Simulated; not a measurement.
# Changed inputs in constrained RPA: FeSe2 (1T sheet)

What does U in FeSe2 (1T sheet) depend on besides the window?

Main program and level: unnamed code; constrained RPA on PBE, plane waves, PAW.

## (1) The structure

The cell holds 3 atoms: 1 Fe and 2 Se. Cell: a = 3.345 Å, b = 3.345 Å, c = 29.711 Å, α = 90.0°, β = 90.0°, γ = 120.0°. Vacuum lies along c.

Structure file:

```cif
data_structure
_symmetry_space_group_name_H-M 'P 1'
_symmetry_Int_Tables_number 1
_cell_length_a 3.3450
_cell_length_b 3.3450
_cell_length_c 29.7114
_cell_angle_alpha 90.000
_cell_angle_beta 90.000
_cell_angle_gamma 120.000
_cell_volume 287.90
loop_
_atom_site_label
_atom_site_type_symbol
_atom_site_fract_x
_atom_site_fract_y
_atom_site_fract_z
_atom_site_occupancy
Fe1 Fe 0.00000 0.00000 0.31900 1
Se2 Se 0.33333 0.66667 0.36604 1
Se3 Se 0.66667 0.33333 0.27196 1
```

The structure was relaxed with PBE. The structure was generated from a model, not taken from a measurement. The runs that relaxed it are not among those shown. The program's search for lower electronic states was switched off, so nothing shows that the state found is the lowest. The default PAW set here is soft_2. Its files were made with PBE. The Coulomb interaction is cut off across the vacuum.

## (2) Base: Fe t2g + anion p, bands v8 to c1, 6×6×1 mesh, medium accuracy

Constrained RPA screens the interaction with every transition except those inside the target bands, which a later many-body model would treat itself.

input.yaml

```yaml
crystal:
  lattice:
    - [0.0, -2.36524439, 2.36524439]
    - [2.36524439, 0.0, -2.36524439]
    - [17.15388013, 17.15388013, 17.15388013]
  atoms:
    - { symbol: Fe, position: [0.0, 0.0, 0.318997104] }
    - { symbol: Se, position: [0.3333333333, 0.6666666667, 0.3660360886] }
    - { symbol: Se, position: [0.6666666667, 0.3333333333, 0.2719581195] }
  periodic: [true, true, false]
kpoints:
  mp_grid: { grid: [12, 12, 1] }
hamiltonian:
  xc: pbe
scf:
  occupations: { method: gaussian, width: 0.08 }
  n_extra_bands: 19
  max_iter: 150
  lower_state_search: "off"
output:
  crpa:
    kmesh: [6, 6, 1]
    target_bands: [v8, c1]
    projections:
      - { species: Fe, l: d, shell: 3, orbitals: [dxz, dyz, dxy] }
      - { species: Se, l: p, shell: 4 }
  local_orbitals:
    kmesh: [12, 12, 1]
    orbitals:
      - { species: Fe, l: d, shell: 3, orbitals: [dxz, dyz, dxy] }
      - { species: Se, l: p, shell: 4 }
    window: { bands: [v8, c1] }
    seedname: lo
```

Run with:

```console
$ dft run input.yaml --threads 8 --pin off --max-ram 14745MiB --backend cpu --events-out ev --progress --plain --runs-dir out
```

Numbers of over 12 decimals in the logs are rounded to 6 here.

The program printed:

```text
scf.n_extra_bands = 19 over 24 filled bands (N_el = 48.0): the run solves 43 bands
Engine: dft, aarch64-unknown-linux-gnu
Pseudopotentials: kind: paw
Pseudopotential: Fe, paw, valence charge 16, recommended cutoff 420 eV (normal), Fe.paw
Pseudopotential: Se, paw, valence charge 16, recommended cutoff 420 eV (normal), Se.paw
Functional definition: PBE
  parameter kappa = 0.804
  parameter beta = 0.066725
  exchange = pbe_x(kappa = kappa, mu = beta*pi^2/3)
  correlation = pbe_c(beta = beta)
Crystal: 3 atoms, lattice volume = 287.896 Å³
Basis set: ecut = 420 eV, 5679 PW (Γ)
Bands: 43, of which v1, the nominal top of the filled ones, is band 24 counted from 1 (23 counted from 0)
Symmetry: 12 space group operations
Space group: P-3m1 (ITA 164), of the structure as read, at distance tolerance 6.6e-5 Å
k-points: 19 of 144
Non-local potential: Fe, projectors of the file, l = 0: 3, l = 1: 2, l = 2: 3, l = 3: 1
Non-local potential: Se, projectors of the file, l = 0: 2, l = 1: 2, l = 2: 3, l = 3: 1
PAW form: soft (Blöchl's): semilocal exchange-correlation on the pseudo side does not see the compensation charge
PAW one-centre angular grid: Fe, 590 points (default); XC on 64 Gauss nodes
PAW one-centre angular grid: Se, 590 points (default); XC on 64 Gauss nodes
Initial density: superposition of atomic densities (neutral atoms: chi_scale 0, normalization atom), corrected by the library's trained network
Initial wavefunctions: pseudopotential atomic-orbital guess
Functional: x = pbe(κ = 0.804, μ = 0.219515), c = pbe(β = 0.066725)
SCF iter   1: F=—  HF=-15419.108310 eV  |F-HF|=—  |Δ(HF+E_count)|=         —  Δρ=3.54e-3  dr2=3.64e-2  ethr=1.77e-3  ⟨swp⟩=10.5  Hψ=5278  notcnv=0  defer=139
preconditioner: auto → LDOS  [metal: Δε(μ)=0.030 eV  Ē_g=12.719 eV  σ=0.080 eV  W_gap=0.21  n_scr=18 (ndim 8)  ℏωp=9.8 eV  f_vac=0.780  D(μ)=5.94/eV (n_scr^D=18)  β→1.0]
SCF iter   2: F=—  HF=-15419.098912 eV  |F-HF|=—  |Δ(HF+E_count)|=   9.40e-3  Δρ=9.03e-4  dr2=4.92e-3  ethr=7.57e-5  ⟨swp⟩=3.2  Hψ=1550  notcnv=0  defer=242
SCF iter   3: F=—  HF=-15419.100565 eV  |F-HF|=—  |Δ(HF+E_count)|=   1.65e-3  Δρ=1.59e-3  dr2=5.90e-3  ethr=1.02e-5  ⟨swp⟩=3.1  Hψ=1233  notcnv=0  defer=242
SCF iter   4: F=—  HF=-15419.099901 eV  |F-HF|=—  |Δ(HF+E_count)|=   6.64e-4  Δρ=2.70e-4  dr2=1.96e-4  ethr=1.02e-5  ⟨swp⟩=2.3  Hψ=865  notcnv=0  defer=242
SCF iter   5: F=—  HF=-15419.100252 eV  |F-HF|=—  |Δ(HF+E_count)|=   3.51e-4  Δρ=2.22e-4  dr2=6.62e-5  ethr=4.09e-7  ⟨swp⟩=3.3  Hψ=1081  notcnv=0  defer=242
SCF iter   6: F=—  HF=-15419.100264 eV  |F-HF|=—  |Δ(HF+E_count)|=   1.13e-5  Δρ=5.41e-5  dr2=4.32e-6  ethr=1.38e-7  ⟨swp⟩=2.8  Hψ=993  notcnv=0  defer=242
[...]
cRPA screening: q 26/36 (q-point 12)
cRPA screening: q 28/36 (q-point 15)
cRPA screening: q 30/36 (q-point 16)
cRPA screening: q 34/36 (q-point 17)
cRPA screening: q 36/36 (q-point 22)
SCF converged after 8 iterations
Free energy (F): -15419.100272 eV
Harris-Foulkes:  -15419.100272 eV  (|F-HF|=5.35e-8)
Internal energy: -15419.080062 eV  (E = F + TS)
E sigma→0 (E₀):  -15419.090167 eV
Entropy (-TS):   -0.020210 eV (-6.737 meV/atom)
Fermi energy:    -5.110057 eV
--- Per-component energies (eV) ---
  E_band       = -1786.205626
  E_kinetic    = 589.478749
  E_local      = -136397.090815  (includes V_loc(G=0)·N_el)
  E_nonlocal   = -972.291284
  E_hartree    = 67601.757285
  E_xc         = -326.205027
  E_vxc        = -348.086704  (∫ρ·V_xc dr)
  E_paw        = -5189.088674  (= ΣΔE_a)
  E_vpaw       = 138.249141  (= ΣTr[D̂ρ^β])
  E_aug_tail   = -0.000360  (compensation charges beyond the density's cutoff)
  E_ewald      = 59274.360064
  E_smearing   = -0.020210  (= −TS)
  E_closure    = -0.000000  (closes the sum)
  Σ components = -15419.100272   (vs F -15419.100272, Δ=0.00e0)
--- Band table (eV; the first three rows and the last of 19) ---
  k-point 0: bands = [... 20 lower, -6.1520, -6.1520, -5.6549, -4.3356, -4.3356, -2.2045, -2.2045, -0.6701, ... 15 higher]
  k-point 1: bands = [... 20 lower, -6.3043, -6.2531, -5.7659, -4.5964, -4.3447, -2.7123, -2.3149, -0.5135, ... 15 higher]
  k-point 2: bands = [... 20 lower, -6.4743, -6.0811, -5.9155, -4.8651, -4.4487, -3.5228, -2.5197, -0.1231, ... 15 higher]
  k-point 18: bands = [... 20 lower, -7.7478, -7.7478, -5.7121, -5.2016, -5.2016, -3.5798, -3.5798, 1.2035, ... 15 higher]
  the weakly bound empty levels are not read free of the cell's end (no_gap_told)
--- cRPA (band scheme, projected local orbitals): target bands 17..25 (1-based), 9 Wannier function(s), 6×6×1 mesh, 50 bands' worth read of 55 solved, ecut_chi 136.0 eV, v(q+G=0) probe_charge, pair densities all_electron ---
  χ-basis size per q: N_G = 1019..1053
  window electrons = 16.0000, filled by tetrahedron_uncorrected; constrained ε̄⁻¹(q = 0, 0) head = 0.558608; min gauge Gram eig = 0.2750
  Kanamori averages over each shell's own Wannier functions (sites counted from 0, functions from 1):
  Each shell's averages of U are screened by what lies outside the whole window alone: parameters of one model of all the shells.
    Site 0, 3D, 3 of 5 d orbitals (Wannier functions 1, 2, 3; wannier90's mr 2, 3, 5):
      screened: U = 3.8236 eV, U' = 2.6620 eV, J = 0.5709 eV
      screened, to within: U = 6.8e-3 eV, U' = 6.8e-3 eV, J = 1.1e-3 eV
      bare: V = 21.3448 eV, V' = 19.7804 eV, J = 0.7757 eV
    Site 1, 4P, 3 of 3 p orbitals (Wannier functions 4, 5, 6; wannier90's mr 1, 2, 3):
      screened: U = 3.2467 eV, U' = 2.4041 eV, J = 0.2810 eV
      screened, to within: U = 4.5e-3 eV, U' = 4.5e-3 eV, J = 5.0e-4 eV
      bare: V = 10.7138 eV, V' = 8.8723 eV, J = 0.4690 eV
    Site 2, 4P, 3 of 3 p orbitals (Wannier functions 7, 8, 9; wannier90's mr 1, 2, 3):
      screened: U = 3.2467 eV, U' = 2.4041 eV, J = 0.2810 eV
      screened, to within: U = 4.5e-3 eV, U' = 4.5e-3 eV, J = 5.0e-4 eV
      bare: V = 10.7138 eV, V' = 8.8723 eV, J = 0.4690 eV
  Hermiticity witness max|P − P†| over intra, direct and exchange elements: 1.78e-14 eV (screened), 1.12e-16 eV (bare)
  Reality witness max|Im| over intra, direct and exchange elements: 1.80e-12 eV (screened), 9.87e-12 eV (bare)
```

Wall time 4.6 min (8 threads of Arm Neoverse V2, shared host); peak memory 2.8 GiB; 35 min of CPU time.

This step gave:

- U: 3.824 eV
- U prime (inter-orbital): 2.662 eV
- J: 0.5709 eV
- bare V: 21.34 eV
- bare J: 0.7757 eV
- stated bound on U: 0.006744 eV
- U over bare V: 0.1791
- electrons in the window: 16.00
- head of the constrained inverse dielectric matrix: 0.5586
- least eigenvalue of the projection's overlap: 0.2750
- target functions: 9
- bands in the sums: 50
- r.m.s. miss of the model bands: 0.002103 eV
- width of the target bands: 6.902 eV
- weight of the projected orbitals in the window: 0.9565

On the Fe t2g shell, screening brings the on-site interaction from 21.3 eV down to U = 3.82 eV.

## (3) Changed: 3×3×1 mesh

Edit input.yaml of step 2 so:

```diff
@@ -21,3 +21,3 @@
   crpa:
-    kmesh: [6, 6, 1]
+    kmesh: [3, 3, 1]
     target_bands: [v8, c1]
@@ -26,8 +26 @@
       - { species: Se, l: p, shell: 4 }
-  local_orbitals:
-    kmesh: [12, 12, 1]
-    orbitals:
-      - { species: Fe, l: d, shell: 3, orbitals: [dxz, dyz, dxy] }
-      - { species: Se, l: p, shell: 4 }
-    window: { bands: [v8, c1] }
-    seedname: lo
```

The program printed:

```text
[...]
Crystal: 3 atoms, lattice volume = 287.896 Å³
Basis set: ecut = 420 eV, 5679 PW (Γ)
Bands: 43, of which v1, the nominal top of the filled ones, is band 24 counted from 1 (23 counted from 0)
Symmetry: 12 space group operations
[...]
k-points: 19 of 144
[...]
SCF iter   1: F=—  HF=-15419.108310 eV  |F-HF|=—  |Δ(HF+E_count)|=         —  Δρ=3.54e-3  dr2=3.64e-2  ethr=1.77e-3  ⟨swp⟩=10.5  Hψ=5278  notcnv=0  defer=139
[...]
SCF iter   8: F=-15419.100272 eV  HF=-15419.100272 eV  |F-HF|=5.35e-8  |Δ(HF+E_count)|=   1.42e-6  Δρ=5.42e-6  dr2=7.98e-8  ethr=2.08e-10  ⟨swp⟩=19.9  Hψ=6043  notcnv=0
SCF 1 converged in 8 iterations: F = -15419.100272 eV  dr2 = 7.98e-8
[...]
NSCF: frozen V_eff on 3 k-points
[...]
cRPA screening: q 1/9
cRPA screening: q 2/9
cRPA screening: q 6/9 (q-point 5)
cRPA screening: q 8/9 (q-point 6)
SCF converged after 8 iterations
[...]
k-point 18: bands = [... 20 lower, -7.7478, -7.7478, -5.7121, -5.2016, -5.2016, -3.5798, -3.5798, 1.2035, ... 15 higher]
  the weakly bound empty levels are not read free of the cell's end (no_gap_told)
[...]
χ-basis size per q: N_G = 1042..1053
[...]
Site 0, 3D, 3 of 5 d orbitals (Wannier functions 1, 2, 3; wannier90's mr 2, 3, 5):
      screened: U = 4.0826 eV, U' = 2.9129 eV, J = 0.5753 eV
      screened, to within: U = 7.5e-3 eV, U' = 7.5e-3 eV, J = 1.1e-3 eV
      bare: V = 21.4164 eV, V' = 19.8500 eV, J = 0.7768 eV
    Site 1, 4P, 3 of 3 p orbitals (Wannier functions 4, 5, 6; wannier90's mr 1, 2, 3):
      screened: U = 3.4063 eV, U' = 2.5656 eV, J = 0.2781 eV
      screened, to within: U = 5.6e-3 eV, U' = 5.6e-3 eV, J = 6.0e-4 eV
      bare: V = 10.8169 eV, V' = 8.9848 eV, J = 0.4617 eV
    Site 2, 4P, 3 of 3 p orbitals (Wannier functions 7, 8, 9; wannier90's mr 1, 2, 3):
      screened: U = 3.4063 eV, U' = 2.5656 eV, J = 0.2781 eV
      screened, to within: U = 5.6e-3 eV, U' = 5.6e-3 eV, J = 6.0e-4 eV
      bare: V = 10.8169 eV, V' = 8.9848 eV, J = 0.4617 eV
[...]
[key lines of the parts left out:]
Free energy (F): -15419.100272 eV
Fermi energy:    -5.110057 eV
```

Run time: 44 s. Hardware: 8 threads; peak memory 2.6 GiB; 5.3 min of CPU time.

This step gave:

| Item | Value |
| --- | --- |
| U | 4.083 eV |
| U prime (inter-orbital) | 2.913 eV |
| J | 0.5753 eV |
| bare V | 21.42 eV |
| bare J | 0.7768 eV |
| stated bound on U | 0.007465 eV |
| U over bare V | 0.1906 |
| electrons in the window | 16.00 |
| head of the constrained inverse dielectric matrix | 0.5688 |
| least eigenvalue of the projection's overlap | 0.2750 |
| target functions | 9 |
| bands in the sums | 50 |
| width of the target bands | 6.902 eV |
| weight of the projected orbitals in the window | 0.9565 |

On the Fe t2g shell, screening brings the on-site interaction from 21.4 eV down to U = 4.08 eV.

## (4) Changed: accuracy high

Edit input.yaml of step 3 so:

```diff
@@ -21,3 +21,3 @@
   crpa:
-    kmesh: [3, 3, 1]
+    kmesh: [6, 6, 1]
     target_bands: [v8, c1]
@@ -26 +26,2 @@
       - { species: Se, l: p, shell: 4 }
+    accuracy: high
```

The program printed:

```text
[...]
Crystal: 3 atoms, lattice volume = 287.896 Å³
Basis set: ecut = 420 eV, 5679 PW (Γ)
Bands: 43, of which v1, the nominal top of the filled ones, is band 24 counted from 1 (23 counted from 0)
Symmetry: 12 space group operations
[...]
k-points: 19 of 144
[...]
screened: U = 3.2468 eV, U' = 2.4041 eV, J = 0.2810 eV
      screened, to within: U = 5.2e-4 eV, U' = 5.2e-4 eV, J = 6.5e-5 eV
      bare: V = 10.7138 eV, V' = 8.8723 eV, J = 0.4690 eV
    Site 2, 4P, 3 of 3 p orbitals (Wannier functions 7, 8, 9; wannier90's mr 1, 2, 3):
      screened: U = 3.2468 eV, U' = 2.4041 eV, J = 0.2810 eV
      screened, to within: U = 5.2e-4 eV, U' = 5.2e-4 eV, J = 6.5e-5 eV
      bare: V = 10.7138 eV, V' = 8.8723 eV, J = 0.4690 eV
[...]
[key lines of the parts left out:]
SCF converged after 8 iterations
Free energy (F): -15419.100272 eV
Fermi energy:    -5.110057 eV
```

Run time: 6.5 min. Hardware: 8 threads; peak memory 2.9 GiB.

This step gave:

```yaml
u: 3.824 eV
u_prime_inter_orbital: 2.662 eV
j: 0.5710 eV
bare_v: 21.34 eV
bare_j: 0.7757 eV
stated_bound_on_u: 8.98e-4 eV
u_over_bare_v: 0.1792
electrons_in_the_window: 16.00
head_of_the_constrained_inverse_dielectric_matrix: 0.5586
least_eigenvalue_of_the_projection_s_overlap: 0.2750
target_functions: 9
bands_in_the_sums: 50
width_of_the_target_bands: 6.902 eV
weight_of_the_projected_orbitals_in_the_window: 0.9565
```

On the Fe t2g shell, screening brings the on-site interaction from 21.3 eV down to U = 3.82 eV.

## (5) Changed: smooth pair densities

Edit input.yaml of step 4 so:

```diff
@@ -26,2 +26,2 @@
       - { species: Se, l: p, shell: 4 }
-    accuracy: high
+    pair_densities: pseudo
```

The program printed:

```text
[...]
Crystal: 3 atoms, lattice volume = 287.896 Å³
Basis set: ecut = 420 eV, 5679 PW (Γ)
Bands: 43, of which v1, the nominal top of the filled ones, is band 24 counted from 1 (23 counted from 0)
Symmetry: 12 space group operations
[...]
k-points: 19 of 144
[...]
screened, sum over states alone: U = 3.5205 eV, U' = 2.4546 eV, J = 0.3507 eV
      bare: V = 10.7138 eV, V' = 8.8723 eV, J = 0.4690 eV
    Site 2, 4P, 3 of 3 p orbitals (Wannier functions 7, 8, 9; wannier90's mr 1, 2, 3):
      screened: U = 3.2535 eV, U' = 2.4037 eV, J = 0.2839 eV
      screened, to within: U = 6.0e-3 eV, U' = 6.0e-3 eV, J = 8.3e-4 eV
      screened, sum over states alone: U = 3.5205 eV, U' = 2.4546 eV, J = 0.3507 eV
      bare: V = 10.7138 eV, V' = 8.8723 eV, J = 0.4690 eV
[...]
[key lines of the parts left out:]
SCF converged after 8 iterations
Free energy (F): -15419.100272 eV
Fermi energy:    -5.110057 eV
```

Elapsed: 3.9 min, on 8 threads; peak memory 2.6 GiB.

Numbers from this step:

* U: 3.875 eV
* U prime (inter-orbital): 2.650 eV
* J: 0.6015 eV
* bare V: 21.34 eV
* bare J: 0.7757 eV
* stated bound on U: 0.007901 eV
* U over bare V: 0.1815
* electrons in the window: 16.00
* head of the constrained inverse dielectric matrix: 0.5588
* least eigenvalue of the projection's overlap: 0.2750
* target functions: 9
* bands in the sums: 50
* width of the target bands: 6.902 eV
* weight of the projected orbitals in the window: 0.9565

On the Fe t2g shell, screening brings the on-site interaction from 21.3 eV down to U = 3.87 eV.

## (6) Changed: a keyword of another program

Edit input.yaml of step 5 so:

```diff
@@ -26,2 +26,2 @@
       - { species: Se, l: p, shell: 4 }
-    pair_densities: pseudo
+    NCRPA_BANDS: 1
```

The program printed:

```text
Error: YAML parse error: error: line 27 column 5: unknown field `NCRPA_BANDS`, expected one of accuracy, bounded_pairs, pair_densities, n_empty_bands, n_guard_bands, ecut_chi, kmesh, target_bands, projections
  --> <input>:27:5
   |
25 |       - { species: Fe, l: d, shell: 3, orbitals: [dxz, dyz, dxy] }
26 |       - { species: Se, l: p, shell: 4 }
27 |     NCRPA_BANDS: 1
   |     ^ unknown field `NCRPA_BANDS`, expected one of accuracy, bounded_pairs, pair_densities, n_empty_bands, n_guard_bands, ecut_chi, kmesh, target_bands, projections
```

Elapsed: 0.02 s, on 8 threads; peak memory 0.023 GiB.

The input was rejected at the start.

The program's message: “Error: YAML parse error: error: line 27 column 5: unknown field `NCRPA_BANDS`, expected one of accuracy, bounded_pairs, pair_densities, n_empty_bands, n_guard_bands, ecut_chi, kmesh, target_bands, pro …”

The fault put into this input: a keyword of another program.

(Part 1 of 2 ends here.)

[Paths, hosts, dates, memory and timing lines, banners, echoed tables and standing remarks are left out of the program output.]

[Logs are printed without paths, hosts, clocks, repeated set-up lines and the standing remarks that a program may print on its own settings, such as how far it seeks lower states.]

[Runs of the session that timed out or met a known fault of the program may be left out.]

[Hosts, paths, dates, database ids (printed as entryN), source tags and the programs' standing remarks are cut or masked in the printed files.]
